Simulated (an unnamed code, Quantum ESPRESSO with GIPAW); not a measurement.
# Separating shift and quadrupolar coupling in 17O MQMAS of a model borate glass

The model is a borate glass of 37 atoms, B14MgO22, relaxed by DFT; shifts by GIPAW (PBE, against liquid water), field gradients by PAW. The triple-quantum MAS spectrum is simulated at 14.1 T (81.4 MHz, spin 5/2), sheared, with both axes in ppm so that δ_F1 = δ_iso − (10/17) δ_QIS and the centre of gravity δ_F2 = δ_iso + δ_QIS.

```tsv
ridge	atoms	δ_F1 (ppm)	δ_F2 (ppm)
1	1	137.11	76.11
2	1	126.18	18.17
3	1	122.33	44.82
4	1	120.53	36.64
5	1	118.46	66.11
6	1	114.91	50.78
7	1	114.78	72.46
8	1	114.71	60.41
9	1	114.22	68.32
10	1	114.16	35.61
11	1	113.94	41.76
12	1	113.54	26.37
13	1	113.19	33.73
14	1	111.29	49.90
15	1	109.80	22.00
16	1	106.18	46.40
17	1	105.42	39.30
18	1	104.71	47.78
19	1	104.58	46.68
20	1	102.14	74.25
21	1	99.72	42.94
22	1	99.35	25.90
```

**Question.** Find δ_iso and P_Q for each ridge.

δ_iso = (17 δ_F1 + 10 δ_F2) / 27 and δ_QIS = (17/27)(δ_F2 − δ_F1) = −6000 (P_Q/ν0)² ppm, with P_Q = |C_Q| (1 + η²/3)^½.

```tsv
ridge	δ_iso (ppm)	P_Q (MHz)	surroundings in the model	mean bond (Å)	bridge angle (°)
1	114.5	6.51	bridging B-O-B	1.379	136
2	86.2	8.67	bridging B-O-B	1.372	124
3	93.6	7.34	bridging B-O-B	1.373	138
4	89.5	7.64	bridging B-O-B	1.369	141
5	99.1	6.03	bridging B-O-B	1.372	128
6	91.2	6.68	bridging B-O-B	1.365	136
7	99.1	5.43	bridging B-O-B	1.420	123
8	94.6	6.15	bridging B-O-B	1.367	128
9	97.2	5.65	bridging B-O-B	1.391	124
10	85.1	7.39	bridging B-O-B	1.428	110
11	87.2	7.09	bridging B-O-B	1.380	118
12	81.3	7.79	bridging B-O-B	1.361	148
13	83.8	7.43	bridging B-O-B	1.363	147
14	88.5	6.53	bridging B-O-B	1.393	132
15	77.3	7.82	bridging B-O-B	1.397	148
16	84.0	6.45	bridging B-O-B	1.375	131
17	80.9	6.78	bridging B-O-B	1.385	138
18	83.6	6.29	bridging B-O-B	1.454	128
19	83.1	6.35	bridging B-O-B	1.406	138
20	91.8	4.40	non-bridging B-O	1.306	-
21	78.7	6.28	bridging B-O-B	1.445	137
22	72.1	7.15	bridging B-O-B	1.374	144
```

The last columns come from the model and can't be read from the spectrum alone. Sites with P_Q over about 8 MHz are hard to excite and would be weak in a measured spectrum. By surroundings the 17O shifts are non-bridging B-O: 91.8; bridging B-O-B: 72.1 to 114.5 ppm. The shares of structural units belong to this one small cell, cooled at 20 K/ps, and are not those of a real glass. In tests on four oxide crystals this set-up gave field gradients 4 to 9 % above those of a second PAW code at oxygen, and 6 % below at Al in corundum. The k mesh (2×2×2, shifted) is coarse and was not converged for this cell. The reference line of 17O has a scatter of 5.0 ppm.

Measured cost of this study's runs, whether or not they are used above (PBE, MgB14O22, 37 atoms, k-mesh 2×2×2), on shared hosts:

| program | run | cutoff | hardware | wall time |
| --- | --- | --- | --- | --- |
| unnamed code | SCF and fields at the nuclei | 420 eV | 4 threads of Arm Neoverse V1 | 14 s |

Each time is that of one step. Some steps read the files of earlier runs, which need not all be listed here.

[Logs are printed without paths, hosts, clocks, repeated set-up lines and the standing remarks that a program may print on its own settings, such as how far it seeks lower states.]

[Hosts, paths, dates, database ids (printed as entryN), source tags and the programs' standing remarks are cut or masked in the printed files.]

[Where a shifted k mesh is named, it is that of the shielding runs; field gradients and relaxations by the unnamed code can have run on the unshifted mesh.]

[This study's Quantum ESPRESSO runs used a patched development version (8.0dev).]
